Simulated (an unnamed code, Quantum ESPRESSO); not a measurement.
# Complex bands of ZrO2, fluorite type, lattice constant set to 4.767 Å, part 2 of 3

Aim: how fast states decay in the gap of ZrO2, fluorite type, lattice constant set to 4.767 Å.

Quantum ESPRESSO 7.5; plane-wave DFT, LDA, GBRV ultrasoft pseudopotentials; cross-check by the unnamed code with PAW datasets.

So far. Step 2 (SCF with pw.x): The run needed 11 iterations to bring the estimated error under 1e-09 Ry.

## Step 3: Complex bands with pwcond.x

Level of this step: complex band structure by pwcond; plane-wave DFT, LDA, GBRV ultrasoft pseudopotentials (Quantum ESPRESSO).

ikind = 0 solves one period of the crystal for all kz, real and complex, at each energy and k across. ewind and epsproj trim the two-dimensional plane-wave basis; nz1 sets the subslabs.

Input file cbs.in:

```
&inputcond
  outdir = './out'
  prefixl = 'scf'
  band_file = 'cbs'
  ikind = 0
  ewind = 4.0
  epsproj = 1e-05
  nz1 = 7
  energy0 = 6.9
  denergy = -0.23
/
4
  0.00000000 0.00000000 1.00000000
  0.50000000 0.00000000 1.00000000
  0.50000000 0.50000000 1.00000000
  0.25000000 0.00000000 1.00000000
40
```

Command:

```bash
$ OMP_NUM_THREADS=1 mpirun -n 2 pwcond.x -in cbs.in > cbs.out
```

The program printed:

```text
[banner, memory and clock lines left out]
Program PWCOND v.7.5 starts

          URL

     ./out/scf.save/

     IMPORTANT: XC functional enforced from input :
     Exchange-correlation= PZ
                           (   1   1   0   0   0   0   0)
     Any further DFT definition will be discarded
     Please, verify this is what you really want

     Check: negative core charge=   -0.000004

     negative rho (up, down):  1.323E-01 0.000E+00
     Reading collected, re-writing distributed wavefunctions

===== INPUT FILE containing the left lead =====

     GEOMETRY:

     lattice parameter (alat)  =       6.3698  a.u.
     the volume                =     365.5124 (a.u.)^3
     the cross section         =      40.5750 (a.u.)^2
     l of the unit cell        =       1.4142 (alat)
     number of atoms/cell      =            6
     number of atomic types    =            2

     crystal axes: (cart. coord. in units of alat)
               a(1) = (  1.0000  0.0000  0.0000 )
               a(2) = (  0.0000  1.0000  0.0000 )
               a(3) = (  0.0000  0.0000  1.4142 )

   Cartesian axes

     site n.     atom                  positions (alat units)
          1        Zr     tau(  1)=(  0.0000  0.0000  1.4142  )
          2        O      tau(  2)=(  0.5000  0.0000  0.3536  )
          3        O      tau(  3)=(  0.0000  0.5000  0.3536  )
          4        Zr     tau(  4)=(  0.5000  0.5000  0.7071  )
          5        O      tau(  5)=(  0.5000  0.0000  1.0607  )
          6        O      tau(  6)=(  0.0000  0.5000  1.0607  )

     nr1s                      =           25
     nr2s                      =           25
     nr3s                      =           40
     nr1sx                     =           25
     nr2sx                     =           25
     nr3sx                     =           40
     nr1                       =           30
     nr2                       =           30
     nr3                       =           45
     nr1x                      =           30
     nr2x                      =           30
     nr3x                      =           45

 _______________________________
  Radii of nonlocal spheres:

     type       ibeta     ang. mom.          radius (alat units)
       Zr         1         0                    0.3503
       Zr         2         0                    0.3503
       Zr         3         1                    0.3503
       Zr         4         1                    0.3503
       Zr         5         2                    0.3503
       Zr         6         2                    0.3503
       O          1         0                    0.1967
       O          2         0                    0.1967
       O          3         1                    0.1967
       O          4         1                    0.1967
       O          5         2                    0.1967
----- General information -----

----- Complex band structure calculation -----

     nrx                       =           25
     nry                       =           25
     nz1                       =            7

     energy0               =         6.9E+00
     denergy               =        -2.3E-01
     nenergy               =         40
     ecut2d                =         4.0E+01
     ewind                 =         4.0E+00
     epsproj               =         1.0E-05

     number of k_|| points=    4
                       cryst. coord.
        k(    1) = (   0.0000000   0.0000000), wk =   0.2500000
        k(    2) = (   0.5000000   0.0000000), wk =   0.2500000
        k(    3) = (   0.5000000   0.5000000), wk =   0.2500000
        k(    4) = (   0.2500000   0.0000000), wk =   0.2500000
----- Information about left lead -----

     nocros                   =           18
     noins                    =           70
     norb                     =          106
     norbf                    =          106
     nrz                      =           40

      iorb      type   ibeta   ang. mom.   m       position (alat)
        1        1       1        0        1   taunew(   1)=(  0.0000  0.0000  0.0000)
        2        1       2        0        1   taunew(   2)=(  0.0000  0.0000  0.0000)
        3        1       3        1        1   taunew(   3)=(  0.0000  0.0000  0.0000)
        4        1       3        1        2   taunew(   4)=(  0.0000  0.0000  0.0000)
        5        1       3        1        3   taunew(   5)=(  0.0000  0.0000  0.0000)
        6        1       4        1        1   taunew(   6)=(  0.0000  0.0000  0.0000)
        7        1       4        1        2   taunew(   7)=(  0.0000  0.0000  0.0000)
        8        1       4        1        3   taunew(   8)=(  0.0000  0.0000  0.0000)
        9        1       5        2        1   taunew(   9)=(  0.0000  0.0000  0.0000)
       10        1       5        2        2   taunew(  10)=(  0.0000  0.0000  0.0000)
       11        1       5        2        3   taunew(  11)=(  0.0000  0.0000  0.0000)
       12        1       5        2        4   taunew(  12)=(  0.0000  0.0000  0.0000)
       13        1       5        2        5   taunew(  13)=(  0.0000  0.0000  0.0000)
       14        1       6        2        1   taunew(  14)=(  0.0000  0.0000  0.0000)
       15        1       6        2        2   taunew(  15)=(  0.0000  0.0000  0.0000)
       16        1       6        2        3   taunew(  16)=(  0.0000  0.0000  0.0000)
       17        1       6        2        4   taunew(  17)=(  0.0000  0.0000  0.0000)
       18        1       6        2        5   taunew(  18)=(  0.0000  0.0000  0.0000)
       19        2       1        0        1   taunew(  19)=(  0.5000  0.0000  0.3536)
       20        2       2        0        1   taunew(  20)=(  0.5000  0.0000  0.3536)
       21        2       3        1        1   taunew(  21)=(  0.5000  0.0000  0.3536)
       22        2       3        1        2   taunew(  22)=(  0.5000  0.0000  0.3536)
       23        2       3        1        3   taunew(  23)=(  0.5000  0.0000  0.3536)
       24        2       4        1        1   taunew(  24)=(  0.5000  0.0000  0.3536)
       25        2       4        1        2   taunew(  25)=(  0.5000  0.0000  0.3536)
       26        2       4        1        3   taunew(  26)=(  0.5000  0.0000  0.3536)
       27        2       5        2        1   taunew(  27)=(  0.5000  0.0000  0.3536)
       28        2       5        2        2   taunew(  28)=(  0.5000  0.0000  0.3536)
       29        2       5        2        3   taunew(  29)=(  0.5000  0.0000  0.3536)
       30        2       5        2        4   taunew(  30)=(  0.5000  0.0000  0.3536)
       31        2       5        2        5   taunew(  31)=(  0.5000  0.0000  0.3536)
[...]
35        2       3        1        2   taunew(  35)=(  0.0000  0.5000  0.3536)
       36        2       3        1        3   taunew(  36)=(  0.0000  0.5000  0.3536)
       37        2       4        1        1   taunew(  37)=(  0.0000  0.5000  0.3536)
       38        2       4        1        2   taunew(  38)=(  0.0000  0.5000  0.3536)
       39        2       4        1        3   taunew(  39)=(  0.0000  0.5000  0.3536)
       40        2       5        2        1   taunew(  40)=(  0.0000  0.5000  0.3536)
       41        2       5        2        2   taunew(  41)=(  0.0000  0.5000  0.3536)
       42        2       5        2        3   taunew(  42)=(  0.0000  0.5000  0.3536)
       43        2       5        2        4   taunew(  43)=(  0.0000  0.5000  0.3536)
       44        2       5        2        5   taunew(  44)=(  0.0000  0.5000  0.3536)
       45        1       1        0        1   taunew(  45)=(  0.5000  0.5000  0.7071)
       46        1       2        0        1   taunew(  46)=(  0.5000  0.5000  0.7071)
       47        1       3        1        1   taunew(  47)=(  0.5000  0.5000  0.7071)
       48        1       3        1        2   taunew(  48)=(  0.5000  0.5000  0.7071)
       49        1       3        1        3   taunew(  49)=(  0.5000  0.5000  0.7071)
       50        1       4        1        1   taunew(  50)=(  0.5000  0.5000  0.7071)
       51        1       4        1        2   taunew(  51)=(  0.5000  0.5000  0.7071)
       52        1       4        1        3   taunew(  52)=(  0.5000  0.5000  0.7071)
       53        1       5        2        1   taunew(  53)=(  0.5000  0.5000  0.7071)
       54        1       5        2        2   taunew(  54)=(  0.5000  0.5000  0.7071)
       55        1       5        2        3   taunew(  55)=(  0.5000  0.5000  0.7071)
       56        1       5        2        4   taunew(  56)=(  0.5000  0.5000  0.7071)
       57        1       5        2        5   taunew(  57)=(  0.5000  0.5000  0.7071)
       58        1       6        2        1   taunew(  58)=(  0.5000  0.5000  0.7071)
       59        1       6        2        2   taunew(  59)=(  0.5000  0.5000  0.7071)
       60        1       6        2        3   taunew(  60)=(  0.5000  0.5000  0.7071)
       61        1       6        2        4   taunew(  61)=(  0.5000  0.5000  0.7071)
       62        1       6        2        5   taunew(  62)=(  0.5000  0.5000  0.7071)
       63        2       1        0        1   taunew(  63)=(  0.5000  0.0000  1.0607)
       64        2       2        0        1   taunew(  64)=(  0.5000  0.0000  1.0607)
       65        2       3        1        1   taunew(  65)=(  0.5000  0.0000  1.0607)
       66        2       3        1        2   taunew(  66)=(  0.5000  0.0000  1.0607)
       67        2       3        1        3   taunew(  67)=(  0.5000  0.0000  1.0607)
       68        2       4        1        1   taunew(  68)=(  0.5000  0.0000  1.0607)
       69        2       4        1        2   taunew(  69)=(  0.5000  0.0000  1.0607)
       70        2       4        1        3   taunew(  70)=(  0.5000  0.0000  1.0607)
       71        2       5        2        1   taunew(  71)=(  0.5000  0.0000  1.0607)
       72        2       5        2        2   taunew(  72)=(  0.5000  0.0000  1.0607)
       73        2       5        2        3   taunew(  73)=(  0.5000  0.0000  1.0607)
       74        2       5        2        4   taunew(  74)=(  0.5000  0.0000  1.0607)
       75        2       5        2        5   taunew(  75)=(  0.5000  0.0000  1.0607)
       76        2       1        0        1   taunew(  76)=(  0.0000  0.5000  1.0607)
       77        2       2        0        1   taunew(  77)=(  0.0000  0.5000  1.0607)
       78        2       3        1        1   taunew(  78)=(  0.0000  0.5000  1.0607)
       79        2       3        1        2   taunew(  79)=(  0.0000  0.5000  1.0607)
       80        2       3        1        3   taunew(  80)=(  0.0000  0.5000  1.0607)
       81        2       4        1        1   taunew(  81)=(  0.0000  0.5000  1.0607)
       82        2       4        1        2   taunew(  82)=(  0.0000  0.5000  1.0607)
       83        2       4        1        3   taunew(  83)=(  0.0000  0.5000  1.0607)
       84        2       5        2        1   taunew(  84)=(  0.0000  0.5000  1.0607)
       85        2       5        2        2   taunew(  85)=(  0.0000  0.5000  1.0607)
       86        2       5        2        3   taunew(  86)=(  0.0000  0.5000  1.0607)
       87        2       5        2        4   taunew(  87)=(  0.0000  0.5000  1.0607)
       88        2       5        2        5   taunew(  88)=(  0.0000  0.5000  1.0607)
       89        1       1        0        1   taunew(  89)=(  0.0000  0.0000  1.4142)
       90        1       2        0        1   taunew(  90)=(  0.0000  0.0000  1.4142)
       91        1       3        1        1   taunew(  91)=(  0.0000  0.0000  1.4142)
       92        1       3        1        2   taunew(  92)=(  0.0000  0.0000  1.4142)
       93        1       3        1        3   taunew(  93)=(  0.0000  0.0000  1.4142)
       94        1       4        1        1   taunew(  94)=(  0.0000  0.0000  1.4142)
       95        1       4        1        2   taunew(  95)=(  0.0000  0.0000  1.4142)
       96        1       4        1        3   taunew(  96)=(  0.0000  0.0000  1.4142)
       97        1       5        2        1   taunew(  97)=(  0.0000  0.0000  1.4142)
       98        1       5        2        2   taunew(  98)=(  0.0000  0.0000  1.4142)
       99        1       5        2        3   taunew(  99)=(  0.0000  0.0000  1.4142)
      100        1       5        2        4   taunew( 100)=(  0.0000  0.0000  1.4142)
      101        1       5        2        5   taunew( 101)=(  0.0000  0.0000  1.4142)
      102        1       6        2        1   taunew( 102)=(  0.0000  0.0000  1.4142)
      103        1       6        2        2   taunew( 103)=(  0.0000  0.0000  1.4142)
      104        1       6        2        3   taunew( 104)=(  0.0000  0.0000  1.4142)
      105        1       6        2        4   taunew( 105)=(  0.0000  0.0000  1.4142)
      106        1       6        2        5   taunew( 106)=(  0.0000  0.0000  1.4142)
 ngper, shell number =          137          22
 ngper, n2d =          137         115
---  E-Ef =    6.9000000  k =    0.0000000   0.0000000
---  ie =          1  ik =          1
 Nchannels of the left tip =            0
 Right moving states:
   k1(2pi/a)   k2(2pi/a)   E-Ef (eV)
 Left moving states:
   k1(2pi/a)   k2(2pi/a)   E-Ef (eV)

---  E-Ef =    6.6700000  k =    0.0000000   0.0000000
---  ie =          2  ik =          1
 Nchannels of the left tip =            0
 Right moving states:
   k1(2pi/a)   k2(2pi/a)   E-Ef (eV)
 Left moving states:
   k1(2pi/a)   k2(2pi/a)   E-Ef (eV)
[... further energies and points left out ...]
---  E-Ef =   -1.8400000  k =    0.2500000   0.0000000
---  ie =         39  ik =          4
 Nchannels of the left tip =            5
 Right moving states:
   k1(2pi/a)   k2(2pi/a)   E-Ef (eV)
   0.0610573   0.0000000  -1.8400000
   0.1167100   0.0000000  -1.8400000
   0.2301826   0.0000000  -1.8400000
  -0.2715710  -0.0000000  -1.8400000
  -0.3146681  -0.0000000  -1.8400000
 Left moving states:
   k1(2pi/a)   k2(2pi/a)   E-Ef (eV)
  -0.0610573   0.0000000  -1.8400000
  -0.1167100   0.0000000  -1.8400000
  -0.2301826   0.0000000  -1.8400000
   0.2715710  -0.0000000  -1.8400000
   0.3146681  -0.0000000  -1.8400000

---  E-Ef =   -2.0700000  k =    0.2500000   0.0000000
---  ie =         40  ik =          4
 Nchannels of the left tip =            3
 Right moving states:
   k1(2pi/a)   k2(2pi/a)   E-Ef (eV)
   0.1790850   0.0000000  -2.0700000
  -0.3030931  -0.0000000  -2.0700000
  -0.3468126  -0.0000000  -2.0700000
 Left moving states:
   k1(2pi/a)   k2(2pi/a)   E-Ef (eV)
  -0.1790850   0.0000000  -2.0700000
   0.3030931  -0.0000000  -2.0700000
   0.3468125  -0.0000000  -2.0700000

Note: The following floating-point exceptions are signalling: IEEE_UNDERFLOW_FLAG
Note: The following floating-point exceptions are signalling: IEEE_UNDERFLOW_FLAG
```

This step gave:

- peak of the smallest κ at the zone centre: 0.262 Å⁻¹
- energy of the peak at the zone centre: 1.84 eV
- peak of the smallest κ at (1/2, 0): 0.45 Å⁻¹
- peak of the smallest κ at (1/2, 1/2): 0.527 Å⁻¹
- peak of the smallest κ at (1/4, 0): 0.325 Å⁻¹

K across = (0, 0) in the cell's reciprocal vectors; values within 0.0025 1/Å of each other count once, columns are sorted by size at each energy, a dash where no further value was kept. Im kz of the slowest decaying states against energy, zero at the highest filled level of the SCF mesh:

| energy (eV) | decay 1 (Å⁻¹) | decay 2 (Å⁻¹) | decay 3 (Å⁻¹) |
| --- | --- | --- | --- |
| -2.07 | 0.128 | 0.787 | 0.991 |
| -1.61 | 0.695 | 0.968 | 1.21 |
| -1.15 | 0.56 | 0.943 | 1.17 |
| -0.69 | 0.251 | 0.916 | 1.14 |
| -0.46 | 0.093 | 0.113 | 0.902 |
| 0.00 | 0.012 | 0.173 | 0.406 |
| 0.46 | 0.177 | 0.216 | 0.507 |
| 0.92 | 0.241 | 0.57 | 0.802 |
| 1.38 | 0.257 | 0.285 | 0.613 |
| 1.84 | 0.262 | 0.317 | 0.645 |
| 2.30 | 0.256 | 0.341 | 0.663 |
| 2.53 | 0.248 | 0.35 | 0.634 |
| 2.99 | 0.217 | 0.364 | 0.565 |
| 3.45 | 0.151 | 0.356 | 0.373 |
| 3.91 | 0.356 | 0.377 | 0.677 |
| 4.37 | 0.038 | 0.377 | 0.622 |
| 4.83 | 0.371 | 0.569 | 0.698 |
| 5.29 | 0.202 | 0.36 | 0.519 |
| 5.52 | 0.269 | 0.352 | 0.494 |
| 5.98 | 0.239 | 0.331 | 0.347 |
| 6.44 | 0.302 | 0.388 | 0.395 |
| 6.90 | 0.26 | 0.335 | 0.414 |

K across = (0, 0) in the cell's reciprocal vectors. Table of Re kz of states that move upwards by energy, zero at the highest filled level of the SCF mesh:

| energy (eV) | channel 1 (Å⁻¹) | channel 2 (Å⁻¹) | channel 3 (Å⁻¹) | channel 4 (Å⁻¹) |
| --- | --- | --- | --- | --- |
| -2.07 | -0.445 | -0.322 | - | - |
| -1.61 | -0.380 | -0.255 | 0.148 | 0.148 |
| -1.38 | -0.347 | -0.219 | 0.232 | 0.232 |
| -0.92 | -0.274 | -0.131 | 0.404 | 0.404 |
| -0.69 | -0.234 | -0.0611 | 0.520 | 0.520 |
| -0.23 | -0.130 | - | - | - |
| 0.00 | - | - | - | - |
| 0.46 | - | - | - | - |
| 0.69 | - | - | - | - |
| 1.15 | - | - | - | - |
| 1.61 | - | - | - | - |
| 1.84 | - | - | - | - |
| 2.30 | - | - | - | - |
| 2.53 | - | - | - | - |
| 2.99 | - | - | - | - |
| 3.22 | - | - | - | - |
| 3.68 | - | - | - | - |
| 4.14 | 0.215 | 0.435 | - | - |
| 4.37 | 0.289 | 0.553 | - | - |
| 4.83 | -0.564 | 0.425 | 0.459 | - |
| 5.06 | -0.468 | - | - | - |
| 5.52 | -0.249 | - | - | - |
| 5.75 | - | - | - | - |
| 6.21 | - | - | - | - |
| 6.44 | - | - | - | - |
| 6.90 | - | - | - | - |

K across = (1/2, 0) in the cell's reciprocal vectors; values within 0.0025 1/Å of each other count once, columns are sorted by size at each energy, a dash where no further value was kept. The Im kz of the slowest decaying states by energy, zero at the highest filled level of the SCF mesh:

| energy (eV) | decay 1 (Å⁻¹) | decay 2 (Å⁻¹) | decay 3 (Å⁻¹) |
| --- | --- | --- | --- |
| -2.07 | 0.122 | 0.257 | 1.08 |
| -1.61 | 0.15 | 0.415 | 1.06 |
| -1.15 | 0.279 | 0.503 | 1.03 |
| -0.69 | 0.347 | 0.562 | 1.01 |
| -0.46 | 0.097 | 0.371 | 0.585 |
| 0.00 | 0.291 | 0.408 | 0.618 |
| 0.46 | 0.383 | 0.431 | 0.64 |
| 0.92 | 0.445 | 0.651 | 0.921 |
| 1.38 | 0.45 | 0.489 | 0.653 |
| 1.84 | 0.448 | 0.52 | 0.648 |
| 2.30 | 0.437 | 0.536 | 0.639 |
| 2.53 | 0.429 | 0.537 | 0.636 |
| 2.99 | 0.404 | 0.517 | 0.636 |
| 3.45 | 0.366 | 0.464 | 0.644 |
| 3.91 | 0.308 | 0.361 | 0.655 |
| 4.37 | 0.207 | 0.611 | 0.667 |
| 4.83 | 0.403 | 0.68 | 1.60 |
| 5.29 | 0.467 | 0.693 | 1.57 |
| 5.52 | 0.474 | 0.701 | 1.55 |
| 5.98 | 0.206 | 0.466 | 0.716 |
| 6.44 | 0.319 | 0.435 | 0.734 |
| 6.90 | 0.383 | 0.754 | 1.46 |

K across = (1/2, 1/2) in the cell's reciprocal vectors; values within 0.0025 1/Å of each other count once, columns are sorted by size at each energy, a dash where no further value was kept. Table of Im kz of the slowest decaying states by energy, zero at the highest filled level of the SCF mesh:

| energy (eV) | decay 1 (Å⁻¹) | decay 2 (Å⁻¹) | decay 3 (Å⁻¹) |
| --- | --- | --- | --- |
| -2.07 | 0.382 | 0.468 | 0.474 |
| -1.84 | 0.079 | 0.12 | 0.406 |
| -1.38 | 0.367 | 0.37 | 0.385 |
| -1.15 | 0.417 | 0.459 | 1.49 |
| -0.92 | 0.419 | 0.475 | 0.517 |
| -0.46 | 0.293 | 0.299 | 0.497 |
| -0.23 | 0.506 | 0.638 | 1.41 |
| 0.00 | 0.029 | 0.513 | 0.668 |
| 0.46 | 0.48 | 0.484 | 0.523 |
| 0.69 | 0.526 | 0.558 | 0.561 |
| 0.92 | 0.527 | 0.616 | 0.619 |
| 1.38 | 0.526 | 0.698 | 0.79 |
| 1.61 | 0.522 | 0.728 | 0.804 |
| 1.84 | 0.517 | 0.753 | 0.816 |
| 2.30 | 0.501 | 0.792 | 0.839 |
| 2.53 | 0.489 | 0.807 | 0.848 |
| 2.99 | 0.456 | 0.83 | 0.865 |
| 3.22 | 0.432 | 0.839 | 0.872 |
| 3.45 | 0.402 | 0.845 | 0.879 |
| 3.91 | 0.311 | 0.854 | 0.885 |
| 4.14 | 0.232 | 0.846 | 0.855 |
| 4.37 | 0.042 | 0.804 | 0.856 |
| 4.83 | 0.712 | 0.853 | 0.904 |
| 5.06 | 0.658 | 0.849 | 0.907 |
| 5.29 | 0.064 | 0.592 | 0.845 |
| 5.75 | 0.144 | 0.831 | 0.91 |
| 5.98 | 0.392 | 0.822 | 0.91 |
| 6.21 | 0.466 | 0.811 | 0.898 |
| 6.67 | 0.547 | 0.784 | 0.822 |
| 6.90 | 0.573 | 0.768 | 0.777 |

K across = (1/4, 0) in the cell's reciprocal vectors; values within 0.0025 1/Å of each other count once, columns are sorted by size at each energy, a dash where no further value was kept. The Im kz of the slowest decaying states by energy, zero at the highest filled level of the SCF mesh:

| energy (eV) | decay 1 (Å⁻¹) | decay 2 (Å⁻¹) | decay 3 (Å⁻¹) |
| --- | --- | --- | --- |
| -2.07 | 0.25 | 0.281 | 0.619 |
| -1.84 | 0.597 | 1.50 | 1.85 |
| -1.61 | 0.558 | 1.48 | 1.84 |
| -1.38 | 0.351 | 0.57 | 1.46 |
| -1.15 | 0.121 | 0.29 | 0.649 |
| -0.92 | 0.236 | 0.416 | 0.686 |
| -0.69 | 0.301 | 0.482 | 0.712 |
| -0.46 | 0.348 | 0.526 | 0.732 |
| -0.23 | 0.128 | 0.383 | 0.558 |
| 0.00 | 0.177 | 0.191 | 0.411 |
| 0.46 | 0.239 | 0.266 | 0.452 |
| 0.69 | 0.261 | 0.293 | 0.467 |
| 0.92 | 0.278 | 0.315 | 0.479 |
| 1.15 | 0.292 | 0.334 | 0.488 |
| 1.38 | 0.304 | 0.349 | 0.495 |
| 1.61 | 0.313 | 0.363 | 0.499 |
| 1.84 | 0.319 | 0.373 | 0.502 |
| 2.07 | 0.323 | 0.382 | 0.502 |
| 2.30 | 0.325 | 0.389 | 0.5 |
| 2.53 | 0.323 | 0.393 | 0.496 |
| 2.76 | 0.319 | 0.396 | 0.49 |
| 2.99 | 0.311 | 0.396 | 0.48 |
| 3.22 | 0.299 | 0.393 | 0.468 |
| 3.45 | 0.281 | 0.388 | 0.452 |
| 3.68 | 0.254 | 0.378 | 0.431 |
| 3.91 | 0.215 | 0.362 | 0.403 |
| 4.14 | 0.147 | 0.337 | 0.365 |
| 4.37 | 0.292 | 0.307 | 0.569 |
| 4.83 | 0.523 | 0.71 | 0.76 |
| 5.06 | 0.406 | 0.525 | 0.692 |
| 5.29 | 0.205 | 0.547 | 0.67 |
| 5.52 | 0.276 | 0.571 | 0.643 |
| 5.75 | 0.312 | 0.594 | 0.611 |
| 5.98 | 0.182 | 0.331 | 0.574 |
| 6.21 | 0.25 | 0.339 | 0.536 |
| 6.44 | 0.294 | 0.338 | 0.501 |
| 6.67 | 0.327 | 0.33 | 0.469 |
| 6.90 | 0.315 | 0.351 | 0.438 |

(Continued in part 3 of 3.)

[Logs are printed without paths, hosts, clocks, repeated set-up lines and the standing remarks that a program may print on its own settings, such as how far it seeks lower states.]

[Hosts, paths, dates, database ids (printed as entryN), source tags and the programs' standing remarks are cut or masked in the printed files.]

[Maps of the electrostatic potential energy from the unnamed code leave out the sawtooth potential of an applied field or a dipole correction, so their vacuum need not be flat; planar profiles and work functions include it.]
